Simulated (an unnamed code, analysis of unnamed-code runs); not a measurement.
# Relaxation energies and vertical transition energies of tin on a magnesium site in MgO, charge +1 to 0

I have computed energy curves for substitutional tin in MgO and want to know whether their optical energies make sense before I use them to assign an absorption or emission band. The lower state is the neutral defect. The upper state is the +1 defect with the freed electron at the conduction-band edge. I allow myself one point near each minimum, the shift between the minima and their energy difference, and keep the rest of the curves for checking.

## Two parabolas

I measure the mass-weighted coordinate Q from the lower minimum, along the straight line joining the two relaxed structures. One effective mode thus stands for all. Near a minimum the energy is quadratic, and I assume that it stays so as far as the other minimum:

E_l(Q) = ½ω_l²Q²

E_u(Q) = E₀ + ½ω_u²(Q − ΔQ)²

Light changes the electronic state faster than the ions move, so the transitions are vertical. Absorption at Q = 0 costs E₀ + λ_u and emission at Q = ΔQ yields E₀ − λ_l, where λ = ½ω²ΔQ² = Sħω.

After absorption the system slides down the upper curve and, if it loses no energy, turns at Q = 2ΔQ. For equal curvatures the lower curve there stands at 4λ and the upper one at E_abs. If 4λ exceeds E_abs, the curves have crossed on the way and the system can return without light. This is the Dexter–Klick–Russell rule: luminescence requires Λ = λ/E_abs below 1/4.

| quantity | symbol | value | unit | origin |
| --- | --- | --- | --- | --- |
| mass-weighted shift between the two minima | ΔQ | 1.033 | u^½ Å | computed [1] |
| modal mass ΔQ²/ΔR² | M | 16.4 | u | computed [1] |
| energy between the two minima (gap less the corrected level) | E_0 | 1.724 | eV | computed [1] |
| coordinate of a point on the lower curve | Q_1 | 0.2582 | u^½ Å | computed [1] |
| its energy over the lower minimum | E_1 | 0.03288 | eV | computed [1] |
| coordinate of a point on the upper curve | Q_2 | 0.7745 | u^½ Å | computed [1] |
| its energy over the upper minimum | E_2 | 0.03057 | eV | computed [1] |
| band gap | E_g | 4.607 | eV | computed [1] |

[1] Computed: unnamed-code runs, post-processed, one-dimensional configuration-coordinate analysis of PBEsol single points: harmonic fit through each minimum.

Constants: ħ = 1.0546×10⁻³⁴ J s; e = 1.6022×10⁻¹⁹ C; u = 1.6605×10⁻²⁷ kg.

## The numbers

The curvatures come from one point each:

ω_l² = 2E₁/Q₁² = 2 × 0.03288 / 0.2582² = 0.9864 eV/(u Å²)

ω_u² = 2E₂/(ΔQ − Q₂)² = 2 × 0.03057 / (1.033 − 0.7745)² = 0.9150 eV/(u Å²)

To turn these into mode energies I need ħ² in matching units, with 1 Å² = 10⁻²⁰ m²:

ħ²/(u Å²) = (1.0546×10⁻³⁴)² / (1.6605×10⁻²⁷ × 10⁻²⁰ × 1.6022×10⁻¹⁹) = 0.004180 eV

ħω_l = 10³ × √(0.9864 × 0.004180) = 64.2 meV

ħω_u = 10³ × √(0.9150 × 0.004180) = 61.8 meV

The relaxation energies follow:

λ_l = ½ × 0.9864 × 1.033² = 0.526 eV

λ_u = ½ × 0.9150 × 1.033² = 0.488 eV

The Huang–Rhys factors for emission, which ends on the lower curve, and for absorption, which ends on the upper, are

S_l = 526 / 64.2 = 8.19

S_u = 488 / 61.8 = 7.9

With about eight phonons per transition, both bands should be broad, with almost no zero-phonon line. The vertical energies and the ratio are

E_abs = 1.724 + 0.488 = 2.212 eV

E_em = 1.724 − 0.526 = 1.198 eV

Λ = 0.488 / 2.212 = 0.221

The rule allows luminescence, but narrowly.

## Against the computed curves

The references are separate PBEsol single-point energies at the far minima, from the same 64-site supercell. They test the parabolas and nothing else.

| quantity | this estimate | held against | unit | estimate less reference |
| --- | --- | --- | --- | --- |
| relaxation energy of the lower state against its computed energy at the upper minimum | 0.526 | 0.431 (a) | eV | +0.0950 (+22 %) |
| relaxation energy of the upper state against its computed energy at the lower minimum | 0.488 | 0.544 (a) | eV | −0.0560 (−10.3 %) |
| vertical emission against E₀ less the computed relaxation energy | 1.198 | 1.293 (a) | eV | −0.095 |

(a) Full calculation, as in [1].

The emission row repeats the miss of the first row, since E₀ is common to both sides. The two relaxation energies miss in opposite directions, and I first suspected my fitting points. Each lies a quarter of the way across, so its energy is multiplied by 16, and an error of 1 meV becomes 16 meV in λ. The lower miss would need an error of about 6 meV, which is too much for numerical noise between such runs. The other points show the cause.

The computed points of the two curves, apart from those at the two minima (computed: unnamed-code runs, post-processed, one-dimensional configuration-coordinate analysis of PBEsol single points: harmonic fit through each minimum):

| Q (u^½ Å) | lower (eV) | upper (eV) |
| --- | --- | --- |
| −1.033 | 0.6411 | 4.086 |
| −0.5164 | 0.1486 | 3.006 |
| 0.2582 | 0.03288 | 2.021 |
| 0.5164 | 0.1230 | 1.851 |
| 0.7745 | 0.2593 | 1.754 |
| 1.549 | 0.8516 | 1.830 |
| 2.065 | 1.359 | 2.121 |

On the lower curve, the energy at Q = −1.033 is 0.6411 eV, against 0.431 eV at the same distance on the positive side. My parabola runs between them. The upper curve does the same: one shift beyond its minimum it has risen by 2.121 − 1.724 ≈ 0.40 eV, against 0.544 eV one shift before it. Both curves are steeper towards negative Q and softer towards positive Q. The lower relaxation energy is climbed on the soft side and the upper one on the steep side, so a cubic term of one sign accounts for both misses.

## Is luminescence to be expected?

Putting the computed λ_u into the rule brings Λ still closer to 1/4, which looks worse. The curves themselves say otherwise. Absorption leaves the system at 1.724 + 0.544 ≈ 2.3 eV. At the last computed point, Q = 2.065 u^½ Å, the upper curve has reached 2.121 eV and the lower one is still about 0.76 eV beneath it. The turning point lies only about 0.2 u^½ Å further on, where I extrapolate a separation of roughly 0.7 eV. On this path the crossing is not reached. The parabolas too stay uncrossed, but with only about 0.1 eV between them at their turning point; the softness of the lower curve widens that margin.

Two errors of the underlying calculation are larger than that of the parabolas:

- **Distant ions.** MgO is polar, and ions beyond the supercell also respond to the change of charge. Their share is missing from both relaxation energies; for one charge in a cell of this size it comes to roughly half an eV. By the 4λ argument it lowers the separation at the turning point by three times its own size, so about 0.2 eV would already bring the crossing within reach. Taken alone, this correction would therefore open the way back without light.
- **The gap.** PBEsol puts the gap of MgO far too low and spreads defect states too widely. E₀ may be wrong by something like 1 eV, probably too small, and both vertical energies move with it one for one. A larger E₀ moves the crossing out of reach again.

These corrections oppose each other and are of similar weight, so the curves as computed permit luminescence but do not settle it for the crystal. For the same reason I would not assign a measured band from these vertical energies: they are consistent with the computed curves to about 0.1 eV, but their position in the real crystal is far less certain.

Symmetry adds a separate objection. The captured electron should complete the 5s² shell of Sn²⁺, and the conduction-band edge of MgO is also s-like. Both states are even about the tin site, so the electric-dipole transition between them is forbidden in the cubic structure and needs help from odd vibrations or from electrons away from the band edge. I therefore expect at most weak, broad emission from this capture. The familiar luminescence of s² ions is an internal s–p transition, which these curves do not describe.

## What the miss says about tin in MgO

Both minima keep the full cubic point group, so the path between them is a breathing motion with the tin at rest. The modal mass, 16.4 u, is close to that of oxygen, which shows that oxygen does most of the moving. Breathing in and breathing out are not equivalent by symmetry, so a cubic term is allowed, and here it is large.

Its like sign in both charge states suggests that it belongs to the lattice around the tin more than to the captured electron. My conjecture is that positive Q is the inward motion, since removing a 5s electron should shorten the Sn–O bonds. The steep side would then be the outward one, where each oxygen is pressed against the next magnesium in its row.

Wall times in the study that this comes from, which may hold more runs than are used here (unnamed code, cutoff 420 eV), on shared hosts:

| run | level | formula | atoms | charge | k-mesh | hardware | wall time |
| --- | --- | --- | --- | --- | --- | --- | --- |
| SCF | PBEsol | MgO | 2 | 0 | 11×11×11 | 4 threads of Intel Xeon at 2.60GHz (Ice Lake) | 0.29 s |
| SCF | PBEsol | MgO | 64 | 0 | 1×1×1 | 4 threads of Intel Xeon at 2.60GHz (Ice Lake) | 1.9 s |
| relaxation of atoms | PBEsol | Mg31SnO32 | 64 | 0 | 1×1×1 | 4 threads of Arm Neoverse V1 | 28 s |
| relaxation of atoms | PBEsol, spin-polarised | Mg31SnO32 | 64 | +1 | 1×1×1 | 4 threads of Arm Neoverse V1 | 43 s |
| relaxation of atoms, from a saved state | PBEsol, spin-polarised | Mg31SnO32 | 64 | 0 | 1×1×1 | 4 threads of Arm Neoverse V1 | 43 s |
| cell relaxation | PBEsol | MgO | 2 | 0 | 11×11×11 | 4 threads of Intel Xeon Platinum 8488C (Sapphire Rapids) | 1.8 s |
| DFPT phonons | PBEsol | MgO | 2 | 0 | 10×10×10 | 4 threads of Intel Xeon Platinum 8488C (Sapphire Rapids) | 2.7 s |

Each time is that of one step. Some steps read the files of earlier runs, which need not all be listed here.
